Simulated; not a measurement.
# The 3-layer silicene (AB) between two gates, part 3 of 3

How do the bands of the 3-layer silicene (AB) follow a displacement field between two gates?

Plane-wave DFT, PBE-D3(BJ), built-in PAW (the session's first sound run).

So far. Step 6 (Gated layer, displacement field 3.62 V/nm): Of the bands kept, 2 cross the Fermi level on this path.

**7. Gated layer, displacement field -3.62 V/nm**

Input file input.yaml:

```yaml
crystal:
  lattice:
    - [3.8217601887, 0.0, 0.0]
    - [-1.9108800943, 3.3097414106, 0.0]
    - [0.0, 0.0, 44.2669094951]
  atoms:
    - { symbol: Si, position: [0.6666666667, 0.3333333333, 0.4213079298] }
    - { symbol: Si, position: [0.3333333333, 0.6666666667, 0.4358777732] }
    - { symbol: Si, position: [0.0, 0.0, 0.4909910359] }
    - { symbol: Si, position: [0.6666666667, 0.3333333333, 0.5085670216] }
    - { symbol: Si, position: [0.6666666667, 0.3333333333, 0.5630673292] }
    - { symbol: Si, position: [0.3333333333, 0.6666666667, 0.5786920702] }
  periodic: [true, true, false]
  symmetry: { detect: true }
kpoints:
  mp_grid: { grid: [42, 42, 1] }
  band_path:
    path: [[0, 0, 0], [0.5, 0, 0], [0.33333333, 0.33333333, 0], [0, 0, 0]]
    npoints: 16
hamiltonian:
  xc: pbe
  dispersion: d3bj
scf:
  occupations: { method: fermi_dirac, width: 0.05 }
  convergence: { dr2_threshold: 1.0e-10 }
output:
  forces: true
  eigenvalues: true
  dos: { projected: true, e_range: [-3, 3], de: 0.01 }
  write_potential: true
  write_density: true
  volumetric_format: npy
  elf: true
external_charges:
  - { charge: 0, barrier: 10, axis: 3, height: 28.117, sigma: 0.25 }
  - { charge: 0.025298, axis: 3, height: 29.617, sigma: 0.33 }
  - { charge: 0, barrier: 10, axis: 3, height: 16.15, sigma: 0.25 }
  - { charge: -0.025298, axis: 3, height: 14.65, sigma: 0.33 }
```

Started as:

```
> dft run input.yaml --threads 4 --pin off --max-ram 6144MiB --backend cpu --events-out ev --progress --plain --runs-dir out
```

Numbers of over 12 decimals in the logs are rounded to 6 here.

What it wrote:

```text
[...]
Crystal: 6 atoms, lattice volume = 559.934 Å³
Basis set: ecut = 420 eV, 10935 PW (Γ), exchange–correlation on 54×54×600 points (8 copies of the dense FFT grid, shifted against one another)
Bands: 18, of which v1, the nominal top of the filled ones, is band 12 counted from 1 (11 counted from 0)
Symmetry: 6 space group operations
[...]
k-points: 169 of 1764 (time reversal used)
[...]
--- Band table (eV; the first three rows and the last of 169) ---
  k-point 0: bands = [... 8 lower, -5.1164, -5.0328, -4.6451, -4.6451, -2.8490, -2.0980, -1.7783, -1.5361, ... 2 higher]
  k-point 1: bands = [... 8 lower, -5.1270, -5.0229, -4.6868, -4.6519, -2.8270, -2.0558, -1.7460, -1.5545, ... 2 higher]
  k-point 2: bands = [... 8 lower, -5.1607, -5.0660, -4.7726, -4.6731, -2.7834, -1.9598, -1.6853, -1.5522, ... 2 higher]
  k-point 168: bands = [... 8 lower, -8.3638, -6.7978, -4.9729, -4.7384, -4.3691, -4.0589, -0.8298, -0.7569, ... 2 higher]
[key lines of the parts left out:]
SCF converged after 12 iterations
Free energy (F): -3813.425331 eV
Fermi energy:    -4.288951 eV
```

Wall time 88 s (4 threads of Arm Neoverse V1, shared host); peak memory 1.8 GiB.

There is no gap.

**8. Gated layer, displacement field 5.43 V/nm**

Changes to input.yaml since step 7:

```diff
@@ -35,4 +35,4 @@
   - { charge: 0, barrier: 10, axis: 3, height: 28.117, sigma: 0.25 }
-  - { charge: 0.025298, axis: 3, height: 29.617, sigma: 0.33 }
+  - { charge: -0.037947, axis: 3, height: 29.617, sigma: 0.33 }
   - { charge: 0, barrier: 10, axis: 3, height: 16.15, sigma: 0.25 }
-  - { charge: -0.025298, axis: 3, height: 14.65, sigma: 0.33 }
+  - { charge: 0.037947, axis: 3, height: 14.65, sigma: 0.33 }
```

What it wrote:

```text
[...]
Crystal: 6 atoms, lattice volume = 559.934 Å³
Basis set: ecut = 420 eV, 10935 PW (Γ), exchange–correlation on 54×54×600 points (8 copies of the dense FFT grid, shifted against one another)
Bands: 18, of which v1, the nominal top of the filled ones, is band 12 counted from 1 (11 counted from 0)
Symmetry: 6 space group operations
[...]
k-points: 169 of 1764 (time reversal used)
[...]
--- Band table (eV; the first three rows and the last of 169) ---
  k-point 0: bands = [... 8 lower, -5.1059, -4.9983, -4.6299, -4.6299, -2.8421, -2.0880, -1.7559, -1.5209, ... 2 higher]
  k-point 1: bands = [... 8 lower, -5.1171, -4.9951, -4.6701, -4.6366, -2.8193, -2.0446, -1.7245, -1.5424, ... 2 higher]
  k-point 2: bands = [... 8 lower, -5.1520, -5.0454, -4.7508, -4.6577, -2.7734, -1.9462, -1.6685, -1.5436, ... 2 higher]
  k-point 168: bands = [... 8 lower, -8.3568, -6.7788, -4.9589, -4.7155, -4.4254, -4.0250, -0.7848, -0.7128, ... 2 higher]
[key lines of the parts left out:]
SCF converged after 11 iterations
Free energy (F): -3813.391666 eV
Fermi energy:    -4.251840 eV
```

It took 86 s on 4 threads; peak memory 1.8 GiB; 5.6 min of CPU time.

Running mean over a fixed 2.5 Å (it still follows the layers) of the planar mean; beyond a gate it holds the 10 eV model barrier. The electron's electrostatic potential energy less the Fermi level by z:

```csv
z (Å),electron's electrostatic potential energy less the Fermi level (eV)
4,12.7
5,12.7
6,12.7
7,12.7
8,12.7
9,12.7
10,12.7
11,12.7
12,12.7
13,12.7
14,12.8
15,12.4
16,8.97
17,3.93
18,-3.55
19,-6.69
20,-4.32
21,-3.70
22,-6.48
23,-4.42
24,-3.48
25,-6.38
26,-4.69
27,2.44
28,9.25
29,13.9
30,15.7
31,15.8
32,15.8
33,15.8
34,15.8
35,15.8
36,15.8
37,15.8
38,15.8
39,15.8
40,15.8
```

There is no gap.

**9. The series together**

This step: plane-wave DFT, PBE-D3(BJ), built-in PAW; response to a displacement field between two gates.

The potential behind each gate is read from every run and counted from the uncharged case.

This step gave:

* electrostatic distance between the gates: 5.488 Å
* geometric distance between the gates: 14.97 Å

Electron's potential behind the upper gate less behind the lower, less the value without field. Step of the electron's potential energy between the gates against displacement field D/eps0:

```csv
displacement field D/eps0 (V/nm),step of the electron's potential energy between the gates (eV)
-3.62,-1.99
-1.81,-0.993
0.00,0
1.81,0.993
3.62,1.99
5.43,2.98
```

By hand: 5.43 V/nm over the 14.97 Å between the sheets would give 8.12 V in vacuum; the run has 2.98 V, as over 5.49 Å.

**10. A changed input**

This step: plane-wave DFT, PBE-D3(BJ), built-in PAW, but for the change named below.

A run with a changed input: it repeats the earlier run at 1.81 V/nm with scf.eigensolver.kind to davidson, basis.precision to f64 and hamiltonian.xc from pbe to lda.

input.yaml, the sections that differ from step 8:

```yaml
hamiltonian:
  xc: lda
  dispersion: d3bj
scf:
  occupations: { method: fermi_dirac, width: 0.05 }
  convergence: { dr2_threshold: 1.0e-10 }
  eigensolver: { kind: davidson }
output:
  forces: true
  eigenvalues: true
  write_potential: true
  write_density: true
  volumetric_format: npy
external_charges:
  - { charge: 0, barrier: 10, axis: 3, height: 28.117, sigma: 0.25 }
  - { charge: -0.012649, axis: 3, height: 29.617, sigma: 0.33 }
  - { charge: 0, barrier: 10, axis: 3, height: 16.15, sigma: 0.25 }
  - { charge: 0.012649, axis: 3, height: 14.65, sigma: 0.33 }
basis:
  precision: f64
# crystal, kpoints: as in step 8
```

What it wrote:

```text
Warning: the engine holds no damping parameters fitted to this dispersion correction and functional, so the run takes those fitted to pbe (hamiltonian.dispersion, under Limitations)
[...]
Crystal: 6 atoms, lattice volume = 559.934 Å³
Basis set: ecut = 420 eV, 10935 PW (Γ)
Bands: 18, of which v1, the nominal top of the filled ones, is band 12 counted from 1 (11 counted from 0)
Symmetry: 6 space group operations
[...]
k-points: 169 of 1764 (time reversal used)
[...]
SCF iter  12: F=-3650.285534 eV  HF=-3650.285534 eV  |F-HF|=4.55e-13  |Δ(HF+E_count)|=  2.27e-12  Δρ=3.46e-8  dr2=2.28e-11  ethr=1.00e-12  ⟨swp⟩=3.6  Hψ=6127  notcnv=0
the search or the solves at the SCF's close may have found levels that the self-consistency loop had missed (the run counts none). By its estimate they hold under 1e-12 electrons; where the run keeps them, the occupations were computed again with them
[...]
SCF 1 converged in 12 iterations: F = -3650.285534 eV  dr2 = 2.28e-11
  Residual-converged pass: ⟨swp⟩=10.8  Hψ=20723  notcnv=0  max |occ|·‖R‖ = 1.0e-8 eV (tolerance 1.0e-8 eV)  dr2=3.08e-11  dr2_onsite=3.11e-13  max |Δocc| = 3.6e-8
[...]
SCF converged after 12 iterations
Free energy (F): -3650.285534 eV
[...]
Internal energy: -3650.266509 eV  (E = F + TS)
E sigma→0 (E₀):  -3650.276021 eV
Entropy (-TS):   -0.019025 eV (-3.171 meV/atom)
Fermi energy:    -4.437586 eV
[...]
--- Forces (eV/Å), atoms and charges each counted from 1 ---
  atom   1  Si    -0.00000000     0.00000000     0.37106755
  atom   2  Si     0.00000000    -0.00000000     0.03223561
  atom   3  Si    -0.00000000     0.00000000     0.07436561
  atom   4  Si    -0.00000000     0.00000000    -0.00688766
  atom   5  Si     0.00000000     0.00000000    -0.05296881
  atom   6  Si     0.00000000     0.00000000    -0.40294537
  external charge   1     0.00000000     0.00000000     0.20428230
  external charge   2     0.00000000     0.00000000    -0.00114733
  external charge   3     0.00000000     0.00000000    -0.21944001
  external charge   4     0.00000000     0.00000000     0.00114111
  max |Σ_I F_I| component, the external charges' with the atoms': 2.97e-4 eV/Å
--- Band table (eV; the first three rows and the last of 169) ---
  k-point 0: bands = [... 8 lower, -5.2546, -5.2036, -4.7789, -4.7789, -3.0578, -2.3549, -2.0121, -1.7341, ... 2 higher]
  k-point 1: bands = [... 8 lower, -5.2657, -5.1913, -4.8222, -4.7856, -3.0318, -2.3100, -1.9810, -1.7311, ... 2 higher]
  k-point 2: bands = [... 8 lower, -5.3005, -5.2325, -4.9154, -4.8066, -2.9786, -2.2050, -1.9074, -1.7542, ... 2 higher]
  k-point 168: bands = [... 8 lower, -8.5321, -6.9387, -5.1322, -4.8982, -4.5598, -4.2016, -1.0147, -0.9531, ... 2 higher]
```

Elapsed: 1.8 min, on 4 threads; peak memory 1.2 GiB.

This step gave:

- energy at zero smearing: -3650.2760 eV
- potential beyond the upper barrier and gate, less the barrier, from the Fermi level: 4.965 eV

The electronic bands at the labelled points (eV, zero at the Fermi level):

```csv
point,band 9,band 10,band 11,band 12,band 13,band 14,band 15,band 16
Γ,-0.82,-0.77,-0.34,-0.34,1.38,2.08,2.43,2.70
halfway,-2.03,-1.69,-1.04,-0.21,0.51,1.41,2.09,2.46
M,-2.27,-1.61,-1.58,-1.17,-0.07,0.63,1.27,1.98
halfway,-2.97,-2.74,-1.24,-0.72,0.19,0.92,2.81,3.00
K,-4.09,-2.50,-0.69,-0.46,-0.12,0.24,3.42,3.48
halfway,-2.54,-2.29,-1.93,0.01,0.76,1.85,3.18,3.45
Γ,-0.82,-0.77,-0.34,-0.34,1.38,2.08,2.43,2.70
```

Force by atom:

```csv
atom,x (eV/Å),y (eV/Å),z (eV/Å),size
Si1,0.000,0.000,0.371,0.371
Si2,0.000,0.000,0.032,0.032
Si3,0.000,0.000,0.074,0.074
Si4,0.000,0.000,-0.007,0.007
Si5,0.000,0.000,-0.053,0.053
Si6,0.000,0.000,-0.403,0.403
```

```csv
quantity,this run,earlier run,difference
"potential beyond the upper barrier and gate, less the barrier, from the Fermi level (eV)",4.965,4.790,0.17
```

It moves by +0.175 eV.

Of the bands kept, 2 cross the Fermi level on this path.

**11. A changed input: scf.n_extra_bands = 16**

This step: plane-wave DFT, PBE-D3(BJ), built-in PAW.

Another changed input: it repeats the earlier run at 1.81 V/nm with scf.n_extra_bands to 16.

Changes to input.yaml since step 10:

```diff
@@ -20,3 +20,3 @@
 hamiltonian:
-  xc: lda
+  xc: pbe
   dispersion: d3bj
@@ -25,3 +25,3 @@
   convergence: { dr2_threshold: 1.0e-10 }
-  eigensolver: { kind: davidson }
+  n_extra_bands: 16
 output:
@@ -37,3 +37 @@
   - { charge: 0.012649, axis: 3, height: 14.65, sigma: 0.33 }
-basis:
-  precision: f64
```

What it wrote:

```text
[...]
Crystal: 6 atoms, lattice volume = 559.934 Å³
Basis set: ecut = 420 eV, 10935 PW (Γ), exchange–correlation on 54×54×600 points (8 copies of the dense FFT grid, shifted against one another)
Bands: 28, of which v1, the nominal top of the filled ones, is band 12 counted from 1 (11 counted from 0)
Symmetry: 6 space group operations
[...]
k-points: 169 of 1764 (time reversal used)
[...]
SCF iter   1: F=—  HF=-3814.224193 eV  |F-HF|=—  |Δ(HF+E_count)|=         —  Δρ=2.02e-2  dr2=3.28e0  ethr=3.10e-3  ⟨swp⟩=15.9  Hψ=59829  notcnv=0  defer=620
[...]
SCF iter  12: F=-3813.440262 eV  HF=-3813.440262 eV  |F-HF|=6.30e-10  |Δ(HF+E_count)|=   1.16e-9  Δρ=2.52e-8  dr2=1.37e-11  ethr=1.00e-12  ⟨swp⟩=9.0  Hψ=24417  notcnv=0
[...]
SCF 1 converged in 12 iterations: F = -3813.440262 eV  dr2 = 1.37e-11
[...]
SCF converged after 12 iterations
Free energy (F): -3813.440262 eV
[...]
Internal energy: -3813.420791 eV  (E = F + TS)
E sigma→0 (E₀):  -3813.430527 eV
Entropy (-TS):   -0.019471 eV (-3.245 meV/atom)
Fermi energy:    -4.258925 eV
[...]
--- Forces (eV/Å), atoms and charges each counted from 1 ---
  atom   1  Si    -0.00000000     0.00000000     0.17417202
  atom   2  Si     0.00000000     0.00000000     0.04485188
  atom   3  Si    -0.00000000     0.00000000    -0.00447148
  atom   4  Si     0.00000000    -0.00000000     0.00983792
  atom   5  Si    -0.00000000     0.00000000    -0.01775783
  atom   6  Si     0.00000000    -0.00000000    -0.19270530
  external charge   1     0.00000000     0.00000000     0.20117168
  external charge   2     0.00000000     0.00000000    -0.00114742
  external charge   3     0.00000000     0.00000000    -0.21509243
  external charge   4     0.00000000     0.00000000     0.00114102
  max |Σ_I F_I| component, the external charges' with the atoms': 4.08e-8 eV/Å
--- Band table (eV; the first three rows and the last of 169) ---
  k-point 0: bands = [... 8 lower, -5.1024, -5.0039, -4.6285, -4.6285, -2.8369, -2.0839, -1.7570, -1.5193, ... 12 higher]
  k-point 1: bands = [... 8 lower, -5.1134, -4.9983, -4.6692, -4.6352, -2.8144, -2.0410, -1.7254, -1.5396, ... 12 higher]
  k-point 2: bands = [... 8 lower, -5.1478, -5.0459, -4.7517, -4.6564, -2.7694, -1.9436, -1.6676, -1.5392, ... 12 higher]
  k-point 168: bands = [... 8 lower, -8.3521, -6.7789, -4.9566, -4.7171, -4.3954, -4.0315, -0.7948, -0.7214, ... 12 higher]
```

Elapsed: 2.1 min, on 4 threads; peak memory 2.4 GiB.

This step gave:

```yaml
energy_at_zero_smearing: -3813.4305 eV
potential_beyond_the_upper_barrier_and_gate_less_the_barrier_from_the_fermi_level: 4.790 eV
```

Electronic bands along the path, in eV, zero at the Fermi level:

```csv
point,band 9,band 10,band 11,band 12,band 13,band 14,band 15,band 16
Γ,-0.84,-0.74,-0.37,-0.37,1.42,2.17,2.50,2.74
halfway,-2.06,-1.72,-1.07,-0.19,0.53,1.44,2.14,2.51
M,-2.30,-1.61,-1.60,-1.18,-0.07,0.67,1.34,2.04
halfway,-2.98,-2.76,-1.24,-0.73,0.18,0.93,2.85,3.05
K,-4.09,-2.52,-0.70,-0.46,-0.14,0.23,3.46,3.54
halfway,-2.55,-2.30,-1.94,0.02,0.76,1.85,3.23,3.49
Γ,-0.84,-0.74,-0.37,-0.37,1.42,2.17,2.50,2.74
```

Force by atom:

```csv
atom,x (eV/Å),y (eV/Å),z (eV/Å),size
Si1,0.000,0.000,0.174,0.174
Si2,0.000,0.000,0.045,0.045
Si3,0.000,0.000,-0.004,0.004
Si4,0.000,0.000,0.010,0.010
Si5,0.000,0.000,-0.018,0.018
Si6,0.000,0.000,-0.193,0.193
```

```csv
quantity,this run,earlier run,difference
"potential beyond the upper barrier and gate, less the barrier, from the Fermi level (eV)",4.790,4.790,0
```

Nothing in the table moves by 0.01 in its unit.

**12. Outcome**

| Quantity | Value |
| --- | --- |
| gap with uncharged gates | none |
| electrostatic distance between the gates | 5.49 Å |
| geometric distance between the gates | 15.0 Å |
| gap at 5.43 V/nm | none |

In words: The stack has no gap, with or without a field of 5.4 V/nm. The layers screen the field: the voltage is that of a vacuum gap 9.5 Å narrower than the real distance. The gates are charged sheets behind model barriers, not atoms. Gaps are the smaller of those on the path and on the mesh; band edges between these points would make them smaller still. After relaxation neighbouring layers come as close as 2.4 Å along the normal, so they are bonded in part and no longer a van der Waals stack.

[Logs are printed without paths, hosts, clocks, repeated set-up lines and the standing remarks that a program may print on its own settings, such as how far it seeks lower states.]

[Hosts, paths, dates, database ids (printed as entryN), source tags and the programs' standing remarks are cut or masked in the printed files.]

[Maps of the electrostatic potential energy from the program leave out the sawtooth potential of an applied field or a dipole correction, so their vacuum need not be flat; planar profiles and work functions include it.]
